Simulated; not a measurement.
# 1T-HfO2 on Hf(0001): work function and capacitance

Wanted: Δφ, ε and EOT of 1T-HfO2 on Hf(0001).

Method: plane-wave DFT, PBE-D3(BJ), built-in PAW.

## (1) Set-up

The cell holds 4 atoms: 4 Hf. Cell: a = 3.240 Å, b = 3.240 Å, c = 25.519 Å, α = 90.0°, β = 90.0°, γ = 120.0°. Vacuum lies along c.

As a file:

```cif
data_structure
_symmetry_space_group_name_H-M 'P 1'
_symmetry_Int_Tables_number 1
_cell_length_a 3.2400
_cell_length_b 3.2400
_cell_length_c 25.5185
_cell_angle_alpha 90.000
_cell_angle_beta 90.000
_cell_angle_gamma 120.000
_cell_volume 231.99
loop_
_atom_site_label
_atom_site_type_symbol
_atom_site_fract_x
_atom_site_fract_y
_atom_site_fract_z
_atom_site_occupancy
Hf1 Hf 0.33333 0.66667 0.35269 1
Hf2 Hf 0.00000 0.00000 0.45090 1
Hf3 Hf 0.33333 0.66667 0.54910 1
Hf4 Hf 0.00000 0.00000 0.64731 1
```

## (2) The bare metal

The metal alone, strained to the film's lattice, gives the work function from which the change is counted. The dipole correction removes the false field that a one-sided slab makes across the periodic vacuum, so each face gets a flat vacuum level of its own.

input.yaml

```yaml
crystal:
  lattice:
    - [3.24, 0.0, 0.0]
    - [-1.62, 2.8059223083, 0.0]
    - [0.0, 0.0, 25.5185084304]
  atoms:
    - { symbol: Hf, position: [0.33333333, 0.66666667, 0.3526851902] }
    - { symbol: Hf, position: [0.0, 0.0, 0.4508950634] }
    - { symbol: Hf, position: [0.33333333, 0.66666667, 0.5491049366] }
    - { symbol: Hf, position: [0.0, 0.0, 0.6473148098] }
kpoints:
  mp_grid: { grid: [12, 12, 1] }
hamiltonian:
  xc: pbe
  dispersion: d3bj
scf:
  occupations: { method: fermi_dirac, width: 0.1 }
  convergence: { dr2_threshold: 1.0e-09 }
efield:
  axis: 3
  dipole_correction: true
  ramp_position: 0.97
  ramp_width: 0.06
relax:
  f_tol: 0.01
  max_steps: 90
  constraints: [{ sites: [0, 1] }]
output:
  write_potential: true
  write_density: true
  volumetric_format: npy
```

Run with:

```sh
$ dft run input.yaml --threads 4 --pin off --max-ram 6144MiB --backend cpu --events-out ev --progress --plain --runs-dir out
```

Numbers of over 12 decimals in the logs are rounded to 6 here.

Output:

```text
Engine: dft, x86_64-unknown-linux-gnu
Pseudopotentials: kind: paw
Pseudopotential: Hf, paw, valence charge 26, recommended cutoff 420 eV (normal), Hf.paw
Functional definition: PBE
  parameter kappa = 0.804
  parameter beta = 0.066725
  exchange = pbe_x(kappa = kappa, mu = beta*pi^2/3)
  correlation = pbe_c(beta = beta)
Crystal: 4 atoms, lattice volume = 231.994 Å³
Basis set: ecut = 420 eV, 4633 PW (Γ), exchange–correlation on 48×48×360 points (8 copies of the dense FFT grid, shifted against one another)
Bands: 63, of which v1, the nominal top of the filled ones, is band 52 counted from 1 (51 counted from 0)
Symmetry: 6 space group operations
k-points: 19 of 144 (time reversal used)
Non-local potential: Hf, projectors of the file, l = 0: 3, l = 1: 2, l = 2: 2, l = 3: 3
PAW form: soft (Blöchl's): semilocal exchange-correlation on the pseudo side does not see the compensation charge
PAW one-centre angular grid: Hf, 590 points (default); XC on 64 Gauss nodes
Initial density: superposition of atomic densities (neutral atoms: chi_scale 0, normalization atom), corrected by the library's trained network
Initial wavefunctions: pseudopotential atomic-orbital guess
Functional: x = pbe(κ = 0.804, μ = 0.219515), c = pbe(β = 0.066725)
SCF iter   1: F=—  HF=-62884.808546 eV  |F-HF|=—  |Δ(HF+E_count)|=         —  Δρ=6.59e-3  dr2=2.25e0  ethr=1.77e-3  p=0.000 e·Å  D=3.45e-13 V/Å  ΔV_dip=-0.00 eV  dr2_dipole=4.26e-7  V_vac-E_F(+/−)=4.45/4.45 eV  ⟨swp⟩=5.6  Hψ=3932  notcnv=0
efield: sawtooth ramp at fractional position 0.9700 (set: `efield.ramp_position`, or a place that a band, a saddle search or an elastic batch's reference lends), width 0.0600; the density the first Hamiltonian is built on has a dipole p = 0.000 e·Å; the dipole correction subtracts the counter field D = 3.45e-13 V/Å, which shifts the + side's vacuum level by -0.00 eV against the − side's; the planar-averaged density in the ramp window peaks in size at 2.6e-5 e/Å³
preconditioner: auto → LDOS  [metal: Δε(μ)=0.037 eV  Ē_g=17.071 eV  σ=0.100 eV  W_gap=0.09  n_scr=60 (ndim 8)  ℏωp=23.9 eV  f_vac=0.554  D(μ)=6.21/eV (n_scr^D=16)  β→1.0]
SCF iter   2: F=—  HF=-62884.749694 eV  |F-HF|=—  |Δ(HF+E_count)|=   5.89e-2  Δρ=2.14e-3  dr2=6.18e-2  ethr=1.77e-3  p=0.000 e·Å  D=4.17e-6 V/Å  ΔV_dip=-0.00 eV  dr2_dipole=2.48e-7  V_vac-E_F(+/−)=4.33/4.33 eV  ⟨swp⟩=2.1  Hψ=1531  notcnv=0  defer=6
SCF iter   3: F=—  HF=-62884.746813 eV  |F-HF|=—  |Δ(HF+E_count)|=   2.88e-3  Δρ=1.22e-3  dr2=1.58e-2  ethr=5.94e-5  p=-0.000 e·Å  D=-2.58e-6 V/Å  ΔV_dip=0.00 eV  dr2_dipole=8.49e-9  V_vac-E_F(+/−)=4.35/4.35 eV  ⟨swp⟩=2.0  Hψ=2306  notcnv=0  defer=6
SCF iter   4: F=—  HF=-62884.745703 eV  |F-HF|=—  |Δ(HF+E_count)|=   1.11e-3  Δρ=2.75e-4  dr2=8.09e-4  ethr=1.52e-5  p=-0.000 e·Å  D=-1.95e-6 V/Å  ΔV_dip=0.00 eV  dr2_dipole=2.35e-8  V_vac-E_F(+/−)=4.34/4.34 eV  ⟨swp⟩=2.0  Hψ=2011  notcnv=0  defer=6
SCF iter   5: F=—  HF=-62884.745836 eV  |F-HF|=—  |Δ(HF+E_count)|=   1.33e-4  Δρ=1.14e-4  dr2=4.54e-5  ethr=7.78e-7  p=-0.000 e·Å  D=-1.48e-6 V/Å  ΔV_dip=0.00 eV  dr2_dipole=1.97e-10  V_vac-E_F(+/−)=4.34/4.34 eV  ⟨swp⟩=2.1  Hψ=1416  notcnv=0  defer=6
SCF iter   6: F=—  HF=-62884.745860 eV  |F-HF|=—  |Δ(HF+E_count)|=   2.42e-5  Δρ=4.73e-5  dr2=5.16e-6  ethr=4.36e-8  p=-0.000 e·Å  D=-8.67e-7 V/Å  ΔV_dip=0.00 eV  dr2_dipole=1.10e-10  V_vac-E_F(+/−)=4.33/4.33 eV  ⟨swp⟩=2.1  Hψ=2095  notcnv=0  defer=6
SCF iter   7: F=—  HF=-62884.745722 eV  |F-HF|=—  |Δ(HF+E_count)|=   1.37e-4  Δρ=1.55e-5  dr2=4.26e-7  ethr=4.97e-9  p=-0.000 e·Å  D=-5.26e-7 V/Å  ΔV_dip=0.00 eV  dr2_dipole=1.25e-10  V_vac-E_F(+/−)=4.33/4.33 eV  ⟨swp⟩=2.3  Hψ=2304  notcnv=0  defer=6
SCF iter   8: F=—  HF=-62884.745723 eV  |F-HF|=—  |Δ(HF+E_count)|=   9.55e-7  Δρ=6.94e-6  dr2=1.88e-7  ethr=4.09e-10  p=-0.000 e·Å  D=-3.06e-7 V/Å  ΔV_dip=0.00 eV  dr2_dipole=2.79e-12  V_vac-E_F(+/−)=4.33/4.33 eV  ⟨swp⟩=2.9  Hψ=2460  notcnv=0  defer=6
SCF iter   9: F=—  HF=-62884.745724 eV  |F-HF|=—  |Δ(HF+E_count)|=   2.18e-7  Δρ=2.35e-6  dr2=1.51e-8  ethr=1.81e-10  p=-0.000 e·Å  D=-1.74e-7 V/Å  ΔV_dip=0.00 eV  dr2_dipole=3.31e-13  V_vac-E_F(+/−)=4.33/4.33 eV  ⟨swp⟩=2.2  Hψ=1769  notcnv=0  defer=6
SCF iter  10: F=—  HF=-62884.745724 eV  |F-HF|=—  |Δ(HF+E_count)|=   7.37e-8  Δρ=7.46e-7  dr2=1.86e-9  ethr=1.46e-11  p=-0.000 e·Å  D=-7.29e-8 V/Å  ΔV_dip=0.00 eV  dr2_dipole=2.33e-17  V_vac-E_F(+/−)=4.33/4.33 eV  ⟨swp⟩=2.7  Hψ=2600  notcnv=0  defer=6
SCF iter  11: F=-62884.745724 eV  HF=-62884.745724 eV  |F-HF|=1.69e-9  |Δ(HF+E_count)|=   4.08e-9  Δρ=4.36e-7  dr2=6.92e-10  ethr=1.00e-12  p=-0.000 e·Å  D=-4.97e-8 V/Å  ΔV_dip=0.00 eV  dr2_dipole=6.47e-14  V_vac-E_F(+/−)=4.33/4.33 eV  ⟨swp⟩=9.4  Hψ=8534  notcnv=0
SCF 1 converged in 11 iterations: F = -62884.745724 eV  dr2 = 6.92e-10
  greatest PAW one-centre occupation: 0.999 electrons in one spin orbital (limit 2), on the Hf atom at site 0 (counted from 0), in its partial waves of l = 0
relax step   1: F+E_penalty+E_count = -62884.74572363 eV  Δ(F+E_penalty+E_count) = +0.000e0 eV  max|allowed force component| = 8.406e-1 eV/Å  Δτ_max = 0.0000 Å  (11 SCF iters, accepted)
Initial density: handed on by an earlier stage of this run
Initial wavefunctions: those handed on with the density
iter 1 solved again at ethr=2.53e-3 eV; its pass at ethr=3.10e-3 eV (dr2=2.63e0 eV) is discarded
SCF iter   1: F=—  HF=-62884.881965 eV  |F-HF|=—  |Δ(HF+E_count)|=         —  Δρ=9.08e-3  dr2=2.69e0  ethr=2.53e-3  p=-0.000 e·Å  D=-5.37e-8 V/Å  ΔV_dip=0.00 eV  dr2_dipole=5.19e-1  V_vac-E_F(+/−)=4.37/4.37 eV  ⟨swp⟩=1.0  Hψ=3959  notcnv=0  defer=2
efield: sawtooth ramp at fractional position 0.9700 (set: `efield.ramp_position`, or a place that a band, a saddle search or an elastic batch's reference lends), width 0.0600; the density the first Hamiltonian is built on has a dipole p = -0.000 e·Å; the dipole correction subtracts the counter field D = -5.37e-8 V/Å, which shifts the + side's vacuum level by +0.00 eV against the − side's; the planar-averaged density in the ramp window peaks in size at 1.7e-7 e/Å³
preconditioner: auto → LDOS  [metal: Δε(μ)=0.038 eV  Ē_g=17.112 eV  σ=0.100 eV  W_gap=0.09  n_scr=60 (ndim 8)  ℏωp=23.9 eV  f_vac=0.562  D(μ)=5.14/eV (n_scr^D=16)  β→1.0]
SCF iter   2: F=—  HF=-62884.766982 eV  |F-HF|=—  |Δ(HF+E_count)|=   1.15e-1  Δρ=5.94e-3  dr2=3.64e-1  ethr=2.53e-3  p=0.015 e·Å  D=1.18e-2 V/Å  ΔV_dip=-0.30 eV  dr2_dipole=2.64e-4  V_vac-E_F(+/−)=4.03/4.33 eV  ⟨swp⟩=3.1  Hψ=1696  notcnv=0  defer=3
[...]
SCF iter   6: F=—  HF=-62884.811683 eV  |F-HF|=—  |Δ(HF+E_count)|=   6.14e-6  Δρ=5.27e-5  dr2=1.53e-5  ethr=1.13e-7  p=0.003 e·Å  D=1.96e-3 V/Å  ΔV_dip=-0.05 eV  dr2_dipole=7.23e-6  V_vac-E_F(+/−)=4.30/4.35 eV  ⟨swp⟩=2.1  Hψ=2197  notcnv=0  defer=8
SCF iter   7: F=—  HF=-62884.811701 eV  |F-HF|=—  |Δ(HF+E_count)|=   1.73e-5  Δρ=1.87e-5  dr2=7.06e-7  ethr=1.47e-8  p=0.002 e·Å  D=1.88e-3 V/Å  ΔV_dip=-0.05 eV  dr2_dipole=5.01e-9  V_vac-E_F(+/−)=4.30/4.35 eV  ⟨swp⟩=2.6  Hψ=2204  notcnv=0  defer=8
SCF iter   8: F=—  HF=-62884.811565 eV  |F-HF|=—  |Δ(HF+E_count)|=   1.36e-4  Δρ=7.59e-6  dr2=4.40e-7  ethr=6.79e-10  p=0.002 e·Å  D=1.82e-3 V/Å  ΔV_dip=-0.05 eV  dr2_dipole=1.11e-7  V_vac-E_F(+/−)=4.30/4.35 eV  ⟨swp⟩=2.5  Hψ=2181  notcnv=0  defer=8
SCF iter   9: F=—  HF=-62884.811565 eV  |F-HF|=—  |Δ(HF+E_count)|=   1.34e-7  Δρ=2.08e-6  dr2=1.41e-8  ethr=4.23e-10  p=0.002 e·Å  D=1.81e-3 V/Å  ΔV_dip=-0.05 eV  dr2_dipole=1.06e-9  V_vac-E_F(+/−)=4.30/4.35 eV  ⟨swp⟩=2.3  Hψ=1761  notcnv=0  defer=8
SCF iter  10: F=—  HF=-62884.811565 eV  |F-HF|=—  |Δ(HF+E_count)|=   1.48e-8  Δρ=9.01e-7  dr2=2.98e-9  ethr=1.36e-11  p=0.002 e·Å  D=1.80e-3 V/Å  ΔV_dip=-0.05 eV  dr2_dipole=1.19e-12  V_vac-E_F(+/−)=4.30/4.35 eV  ⟨swp⟩=2.3  Hψ=2192  notcnv=0  defer=8
SCF iter  11: F=-62884.811565 eV  HF=-62884.811565 eV  |F-HF|=1.07e-9  |Δ(HF+E_count)|=   5.44e-9  Δρ=4.62e-7  dr2=9.84e-10  ethr=1.00e-12  p=0.002 e·Å  D=1.80e-3 V/Å  ΔV_dip=-0.05 eV  dr2_dipole=6.24e-12  V_vac-E_F(+/−)=4.30/4.35 eV  ⟨swp⟩=9.6  Hψ=8978  notcnv=0
SCF 3 converged in 11 iterations: F = -62884.811565 eV  dr2 = 9.84e-10
relax step   3: F+E_penalty+E_count = -62884.81156525 eV  Δ(F+E_penalty+E_count) = -6.584e-2 eV  max|allowed force component| = 1.321e-1 eV/Å  Δτ_max = 0.0779 Å  (11 SCF iters, accepted)
[...]
relax step   4: F+E_penalty+E_count = -62884.81272468 eV  Δ(F+E_penalty+E_count) = -1.159e-3 eV  max|allowed force component| = 3.273e-2 eV/Å  Δτ_max = 0.0158 Å  (9 SCF iters, accepted)
SCF iter   1: F=—  HF=-62884.813040 eV  |F-HF|=—  |Δ(HF+E_count)|=         —  Δρ=3.05e-4  dr2=2.39e-3  ethr=3.03e-5  p=0.003 e·Å  D=2.39e-3 V/Å  ΔV_dip=-0.06 eV  dr2_dipole=1.56e-4  V_vac-E_F(+/−)=4.29/4.35 eV  ⟨swp⟩=2.0  Hψ=1660  notcnv=0  defer=8
efield: sawtooth ramp at fractional position 0.9700 (set: `efield.ramp_position`, or a place that a band, a saddle search or an elastic batch's reference lends), width 0.0600; the density the first Hamiltonian is built on has a dipole p = 0.003 e·Å; the dipole correction subtracts the counter field D = 2.39e-3 V/Å, which shifts the + side's vacuum level by -0.06 eV against the − side's; the planar-averaged density in the ramp window peaks in size at 1.5e-7 e/Å³
preconditioner: auto → LDOS  [metal: Δε(μ)=0.019 eV  Ē_g=17.046 eV  σ=0.100 eV  W_gap=0.05  n_scr=60 (ndim 8)  ℏωp=23.9 eV  f_vac=0.556  D(μ)=6.02/eV (n_scr^D=16)  β→1.0]
SCF iter   2: F=—  HF=-62884.812934 eV  |F-HF|=—  |Δ(HF+E_count)|=   1.06e-4  Δρ=1.31e-4  dr2=2.12e-4  ethr=2.30e-6  p=0.003 e·Å  D=2.14e-3 V/Å  ΔV_dip=-0.05 eV  dr2_dipole=2.63e-6  V_vac-E_F(+/−)=4.30/4.35 eV  ⟨swp⟩=1.2  Hψ=1392  notcnv=0  defer=8
SCF iter   3: F=—  HF=-62884.812938 eV  |F-HF|=—  |Δ(HF+E_count)|=   3.54e-6  Δρ=6.59e-5  dr2=2.52e-5  ethr=2.03e-7  p=0.003 e·Å  D=2.25e-3 V/Å  ΔV_dip=-0.06 eV  dr2_dipole=1.25e-7  V_vac-E_F(+/−)=4.29/4.35 eV  ⟨swp⟩=2.0  Hψ=2090  notcnv=0  defer=8
SCF iter   4: F=—  HF=-62884.812924 eV  |F-HF|=—  |Δ(HF+E_count)|=   1.36e-5  Δρ=1.98e-5  dr2=5.97e-6  ethr=2.42e-8  p=0.003 e·Å  D=2.23e-3 V/Å  ΔV_dip=-0.06 eV  dr2_dipole=1.86e-6  V_vac-E_F(+/−)=4.29/4.35 eV  ⟨swp⟩=2.1  Hψ=2176  notcnv=0  defer=8
SCF iter   5: F=—  HF=-62884.812796 eV  |F-HF|=—  |Δ(HF+E_count)|=   1.28e-4  Δρ=6.50e-6  dr2=1.89e-7  ethr=5.74e-9  p=0.003 e·Å  D=2.24e-3 V/Å  ΔV_dip=-0.06 eV  dr2_dipole=5.11e-9  V_vac-E_F(+/−)=4.29/4.35 eV  ⟨swp⟩=2.0  Hψ=1698  notcnv=0  defer=8
SCF iter   6: F=—  HF=-62884.812796 eV  |F-HF|=—  |Δ(HF+E_count)|=   8.17e-8  Δρ=2.33e-6  dr2=3.78e-8  ethr=1.82e-10  p=0.003 e·Å  D=2.25e-3 V/Å  ΔV_dip=-0.06 eV  dr2_dipole=4.54e-9  V_vac-E_F(+/−)=4.29/4.35 eV  ⟨swp⟩=2.0  Hψ=2100  notcnv=0  defer=8
SCF iter   7: F=—  HF=-62884.812796 eV  |F-HF|=—  |Δ(HF+E_count)|=   2.09e-8  Δρ=1.04e-6  dr2=7.67e-9  ethr=3.63e-11  p=0.003 e·Å  D=2.26e-3 V/Å  ΔV_dip=-0.06 eV  dr2_dipole=2.48e-10  V_vac-E_F(+/−)=4.29/4.35 eV  ⟨swp⟩=2.0  Hψ=1745  notcnv=0  defer=8
SCF iter   8: F=-62884.812796 eV  HF=-62884.812796 eV  |F-HF|=8.88e-10  |Δ(HF+E_count)|=   5.31e-9  Δρ=4.09e-7  dr2=9.60e-10  ethr=1.00e-12  p=0.003 e·Å  D=2.26e-3 V/Å  ΔV_dip=-0.06 eV  dr2_dipole=2.90e-10  V_vac-E_F(+/−)=4.29/4.35 eV  ⟨swp⟩=8.6  Hψ=9358  notcnv=0
SCF 5 converged in 8 iterations: F = -62884.812796 eV  dr2 = 9.60e-10
relax step   5: F+E_penalty+E_count = -62884.81279646 eV  Δ(F+E_penalty+E_count) = -7.178e-5 eV  max|allowed force component| = 6.546e-3 eV/Å  Δτ_max = 0.0079 Å  (8 SCF iters, accepted)
NSCF: frozen V_eff on 19 k-points
the band table was solved once a step of the walk had ended and its energy, with any forces and stress, was formed, with the checks that follow a solve (5174 applications of the Hamiltonian). They found nothing against the state; the energy, forces and stress were not computed again (output.eigenvalues in the input reference)
SCF converged after 8 iterations
Free energy (F): -62884.812796 eV
Harris-Foulkes:  -62884.812796 eV  (|F-HF|=8.88e-10)
Internal energy: -62884.620791 eV  (E = F + TS)
E sigma→0 (E₀):  -62884.716794 eV
Entropy (-TS):   -0.192005 eV (-48.001 meV/atom)
Fermi energy:    5.149268 eV
Dipole field:    D = 0.002284 V/Å  (p = 0.002928 e·Å, saw-weighted, corrected)
Work function:   Φ+ = 4.2911 eV   Φ− = 4.3494 eV
Levels:          The Fermi level and band energies are counted from a zero that moves with the ramp; work functions are not
--- Per-component energies (eV) ---
  E_band       = -1396.777280
  E_kinetic    = 1691.156550
  E_local      = -196132.882205  (includes V_loc(G=0)·N_el)
  E_nonlocal   = -4977.972604
  E_hartree    = 96696.617131
  E_xc         = -1197.105072
  E_vxc        = -1060.182443  (∫ρ·V_xc dr)
  E_paw        = -27710.043561  (= ΣΔE_a)
  E_vpaw       = 5689.872577  (= ΣTr[D̂ρ^β])
  E_aug_tail   = -0.000005  (compensation charges beyond the density's cutoff)
  E_efield     = 0.000003  (sawtooth field / dipole correction)
  E_vefield    = 0.000579  (∫n·V_field dr)
  E_ewald      = 68746.897085
  E_disp       = -1.288113  (pairwise vdW)
  E_smearing   = -0.192005  (= −TS)
  E_closure    = 0.000000  (closes the sum)
  Σ components = -62884.812796   (vs F -62884.812796, Δ=0.00e0)
--- Forces (eV/Å), atoms counted from 1 ---
  atom   1  Hf     0.00000000    -0.00000000     0.76921297
  atom   2  Hf    -0.00000000     0.00000000    -0.75912637
  atom   3  Hf     0.00000000    -0.00000000    -0.00654612
  atom   4  Hf    -0.00000000     0.00000000    -0.00353766
  max |Σ_I F_I| component: 2.81e-6 eV/Å
--- Band table (eV; the first three rows and the last of 19) ---
  k-point 0: bands = [... 48 lower, 4.9605, 5.1828, 5.7124, 6.0269, 6.1270, 6.1270, 6.2198, 6.2198, ... 7 higher]
  k-point 1: bands = [... 48 lower, 4.8723, 5.1202, 5.5064, 5.8044, 5.9818, 6.0718, 6.2696, 6.3600, ... 7 higher]
  k-point 2: bands = [... 48 lower, 4.5595, 4.8250, 5.0292, 5.4160, 5.5389, 5.8930, 6.2268, 6.5616, ... 7 higher]
  k-point 18: bands = [... 48 lower, 3.8077, 4.0147, 4.0870, 5.1050, 5.1367, 5.3061, 5.3492, 5.5861, ... 7 higher]
--- Relaxed structure (5 steps of the walk, 4 accepted, 0 SCFs on fresh bases) ---
  F+E_penalty+E_count = -62884.81279646 eV   max|allowed force component| = 6.546e-3 eV/Å
  atoms:
    - { symbol: Hf, position: [0.333333, 0.666667, 0.352685] }
    - { symbol: Hf, position: [-1.8503717008154222e-17, 2.775557561562892e-17, 0.450895] }
    - { symbol: Hf, position: [0.333333, 0.666667, 0.552087] }
    - { symbol: Hf, position: [-2.1441353654618714e-17, 2.775557561562892e-17, 0.643955] }
```

Elapsed: 24 s, on 4 threads of Intel Xeon Platinum 8559C (Emerald Rapids), shared host; peak memory 0.78 GiB; 91 s of CPU time.

Relaxation path:

```tsv
step	energy less that of the first step (eV)	largest force component (eV/Å)
1	0.0000	0.8406
2	0.0227	1.3026
3	-0.0658	0.1321
4	-0.0670	0.0327
5	-0.0671	0.0065
```

Relaxation step 2 was tried and not accepted.

The run keeps the 6 symmetry operations that it works with, so distortions that break them were not tested.

The atoms that moved most (Å):

```tsv
atom	dx	dy	dz	length
Hf4	0.000	0.000	-0.086	0.086
Hf3	0.000	0.000	0.076	0.076
```

Final coordinates:

```xyz
4
Lattice="3.2400 0.0000 0.0000 -1.6200 2.8059 0.0000 0.0000 0.0000 25.5185" Properties=species:S:1:pos:R:3
Hf    0.0000    1.8706    9.0000
Hf    0.0000    0.0000   11.5062
Hf    0.0000    1.8706   14.0884
Hf    0.0000    0.0000   16.4328
```

This step gave:

* energy at zero smearing: -62884.7168 eV
* work function, upper face: 4.291 eV
* work function, lower face: 4.349 eV
* dipole along the normal: 0.002928 e·Å
* step between the vacuum levels: -0.05828 eV

Running mean over 2.506 and then 5.419 Å of the planar mean; the ramp of the sawtooth is left out. Electron's electrostatic potential energy less the Fermi level against z:

```tsv
z (Å)	electron's electrostatic potential energy less the Fermi level (eV)
3.0	4.34
3.5	4.32
4.0	4.25
4.5	4.08
5.0	3.65
5.5	2.92
6.0	1.94
6.5	0.876
7.0	-0.197
7.5	-1.26
8.0	-2.31
8.5	-3.36
9.0	-4.40
9.5	-5.37
10.0	-6.19
10.5	-6.75
11.0	-7.00
11.5	-7.06
12.0	-7.08
12.5	-7.15
13.0	-7.23
13.5	-7.30
14.0	-7.32
14.5	-7.24
15.0	-6.94
15.5	-6.34
16.0	-5.50
16.5	-4.53
17.0	-3.49
17.5	-2.40
18.0	-1.27
18.5	-0.130
19.0	0.978
19.5	2.04
20.0	2.99
20.5	3.67
21.0	4.06
21.5	4.21
22.0	4.26
22.5	4.28
```

The relaxation took 5 steps and lowered the energy by 0.067 eV; the largest force on the free atoms ends at 0.0065 eV/Å.

The work function of the upper face is 4.29 eV.

[end of part 1 of 4]

[Logs are printed without paths, hosts, clocks, repeated set-up lines and the standing remarks that a program may print on its own settings, such as how far it seeks lower states.]

[Hosts, paths, dates, database ids (printed as entryN), source tags and the programs' standing remarks are cut or masked in the printed files.]

[Maps of the electrostatic potential energy from the program leave out the sawtooth potential of an applied field or a dipole correction, so their vacuum need not be flat; planar profiles and work functions include it.]
